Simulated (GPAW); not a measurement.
Records of electronic-structure calculations.

## Near-edge structure at the N K edge of wurtzite (AlN)₁₋ₓ(InN)ₓ at x = 0

Symmetry: P6_3mc, No. 186, hexagonal system. The conventional cell has a = 3.112 Å, b = 3.112 Å, c = 4.982 Å, α = 90.00°, β = 90.00°, γ = 120.00°. Nearest to Al lie 4 N at 1.89 to 1.90 Å. N has 4 Al at 1.89 to 1.90 Å nearest. Farther neighbours and most contacts between anions are not listed.

```
method                                          : X-ray absorption from dipole matrix elements to empty bands, plane-wave PAW LDA (and 2 further levels or steps)
program                                         : GPAW 26.7.0
settings of one run                             : absorber element N, edge K, core hole XCH, cutoff 500 eV, 3×3×3 k-mesh, smearing width 0.04 eV, charge keyword -1 e, hole distance 4.982 Å, k mesh spectrum 4×4×4, empty bands 87, core width tabulated 0.1163 eV
cost                                            : 6 runs, 4 min in all on 4 MPI ranks of Arm Neoverse V2, shared host (the runs of this entry)
notes                                           : The holes are only 5.0 Å apart, so the shape is probably not converged with cell size; no larger cell was run here. The mesh is coarse (0.32 Å⁻¹ between points), so small maxima may be mesh ripples.
absorber and edge                               : N K, atom 2 of the ground-state input (counted from 1)
surroundings                                    : 3 Al at 1.89 Å and 1 Al at 1.90 Å (tetrahedral)
highest intensity below 16 eV                   : 4.8 eV above the zero, height 2.32
photon energy of the zero, with the added terms : 395.8 eV (raw 403.6 eV; LDA puts this hole about 4 eV below PBE, itself good to a few eV)
```

The N K edge of atom 2, with 3 Al at 1.89 Å and 1 Al at 1.90 Å (tetrahedral), has its highest intensity of the first 16 eV at 4.8 eV above the zero, near 401 eV in photon energy (LDA puts this hole about 4 eV below PBE, itself good to a few eV), 2.3 times the mean level of the first 20 eV (Gaussian full width 0.9 eV up to 4 eV, rising linearly to 3.5 eV at 25 eV). At the N K edge of atom 2 polarisation matters most near 4.5 eV, where the curves differ by 0.9 on this scale.

[Logs are printed without paths, hosts, clocks, repeated set-up lines and the standing remarks that a program may print on its own settings, such as how far it seeks lower states.]

[Hosts, paths, dates, database ids (printed as entryN), source tags and the programs' standing remarks are cut or masked in the printed files.]

[Lists of maxima count a maximum above −3 eV only where it reaches 4 % of the highest in the window and stands out from its surroundings by 2 % of it (1.5 % where it reaches 55 %); shoulders and weaker maxima are passed over, and of the rest the first, up to two pre-edge ones and the few strongest are named.]
